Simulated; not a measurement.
# Li2TeH2O (built on the sites of a database entry of LiHO): following an unstable mode, part 3 of 3

Which phase does Li2TeH2O (built on the sites of a database entry of LiHO) fall into along its unstable mode, and how much energy does it gain?

DFT PBEsol, scalar-relativistic, plane waves, PAW.

So far. Step 4 (The mode frozen in, largest atomic shift 0.32 Å): The run ends at a pressure of -0.34 GPa, with forces up to 0.36 eV/Å. Step 5 (Energy along the mode, all amplitudes (two of the runs …): The lowest of the steps tried is at 0.32 Å, 1.96 meV/atom below the parent; the bottom of the well need not coincide with a step.

The structure was built from a prototype and need not be the compound's stable phase.

## (6) Relaxing from the distorted cell (continued)

Step by step (22 of 28):

```tsv
step	energy less that of the first step (eV)	largest force component (eV/Å)	pressure (GPa)	volume (Å³)
1	0.0000	0.3338	-0.34	154.25
2	-0.0039	0.2097	0.36	153.06
4	-0.0961	0.1765	-0.06	155.61
5	-0.1869	0.4390	-0.43	156.63
6	-0.2875	0.7122	-0.80	157.45
7	-0.4362	0.5994	-0.65	157.51
9	-0.6744	0.2388	-0.33	157.13
10	-0.8140	0.3512	-0.26	155.59
11	-0.8823	0.4783	-0.57	154.95
13	-1.0725	0.1421	-0.11	155.20
14	-1.1406	0.1825	-0.18	154.67
15	-1.1473	0.0324	-0.02	153.98
16	-1.1502	0.0186	-0.03	154.08
18	-1.1507	0.0280	-0.02	153.88
19	-1.1508	0.0165	-0.01	153.94
20	-1.1508	0.0003	0.00	153.95
22	-1.1795	0.0205	0.00	155.30
23	-1.1793	0.0257	0.02	155.65
24	-1.1797	0.0021	0.00	155.55
25	-1.1797	0.0003	0.00	155.54
27	-1.1821	0.0005	0.00	155.72
28*	-1.1823	0.0004	0.01	155.72
```

Relaxation steps marked * repeat the geometry before them on a plane-wave basis chosen anew for their cell, so energy and pressure can jump there. Other such steps can lie between the rows shown.

The run keeps the 4 symmetry operations that it works with, so distortions that break them were not tested.

```tsv
cell as run	before	after	change
a (Å)	4.281	4.839	+13.0 %
b (Å)	6.003	5.724	-4.6 %
c (Å)	6.003	5.622	-6.3 %
volume (Å³/atom)	12.85	12.98	+0.9 %
```

The atoms that moved most (Å, as changes of fractional coordinates times the final cell):

```tsv
atom	dx	dy	dz	length
H7	-0.896	0.896	1.736	2.149
H8	0.896	-0.896	1.736	2.149
H5	-0.032	0.032	-0.453	0.456
H6	0.032	-0.032	-0.453	0.456
Te12	-0.070	0.070	-0.403	0.415
Te11	0.070	-0.070	-0.403	0.415
Li1	0.000	0.000	-0.334	0.334
Li4	0.000	0.000	-0.334	0.334
```

Final coordinates:

```
Li H O Te
1.0
     0.00000    0.00000   -4.83853
    -4.04773   -4.04773    0.00000
    -3.97539    3.97539    0.00000
Li H O Te
4 4 2 2
Direct
  0.91554 0.00000 0.00000
  0.90630 0.50000 0.50000
  0.90630 0.00000 0.50000
  0.91554 0.50000 0.00000
  0.64584 0.75000 0.25342
  0.64584 0.25000 0.74658
  0.31808 0.25000 0.52868
  0.31808 0.75000 0.47132
  0.84850 0.75000 0.25286
  0.84850 0.25000 0.74714
  0.36573 0.25000 0.23146
  0.36573 0.75000 0.76854
```

This step gave:

| Quantity | Value |
| --- | --- |
| pressure | 0.005309 GPa |
| gap on the k-mesh | 0.8901 eV |
| volume per atom | 12.98 Å³ |

The distorted start has space group Pma2; the relaxation ends in Pma2.

## (7) Results

| Item | Value |
| --- | --- |
| unstable mode of the parent | q = (-0.5, -0.5, 0), 314i cm⁻¹ |
| depth at the lowest point sampled | 1.96 meV/atom |
| largest atomic shift at that point | 0.32 Å |
| space group reached (within 0.01 Å) | Pma2 |
| energy gained over the parent (first relaxation, on the mesh of the frozen mode) | 100 meV/atom |
| volume per atom, phase reached | 13.0 Å³ |
| gap on the k-mesh, phase reached | 0.890 eV |

Along this mode the structure falls into Pma2, 100 meV/atom below the parent. At the parent's cell the well is 1.958 meV/atom deep on the steps tried, with its lowest point at a shift of 0.32 Å. Relaxing atoms and cell changes the gain by +98.52 meV/atom against the lowest step (energies at zero smearing). Most of the total comes from this relaxation. The modes of the phase reached were not computed on this path. Of the 6 patterns followed to their end from this parent, this one ends 0.198 meV/atom above the lowest, P2. Another end point lies within 1 meV/atom; how such a difference moves with mesh and cutoff was not tested. Each path keeps the symmetry of its pattern, so a lower phase may lie along a pattern not tried. The program warns that the interpolation holds no quadrupole term, so branches close to Γ can be off in this crystal. Spin-orbit coupling is left out, which can matter for the heavy elements here. A phonon run warned that its eigensolver left some bands unconverged in a pass. The starting cell was built on a prototype and not taken from a measurement, so the phase need not exist.

Measured cost of this study's runs, whether or not they are used above (PBEsol, Li2TeH2O, cutoff 420 eV), all on 8 threads of AMD EPYC 9R45 (Zen 5), shared host:

| run | atoms | k-mesh | q-mesh | runs | wall time |
| --- | --- | --- | --- | --- | --- |
| DFPT phonons | 6 | 8×8×8 | 4×4×4 | 1 | 5.8 min |
| SCF | 12 | 8×6×6 | – | 2 | 1.4 to 2 s each |
| cell relaxation | 12 | 8×6×6 | – | 1 | 54 s |

[Logs are printed without paths, hosts, clocks, repeated set-up lines and the standing remarks that a program may print on its own settings, such as how far it seeks lower states.]

[Hosts, paths, dates, database ids (printed as entryN), source tags and the programs' standing remarks are cut or masked in the printed files.]
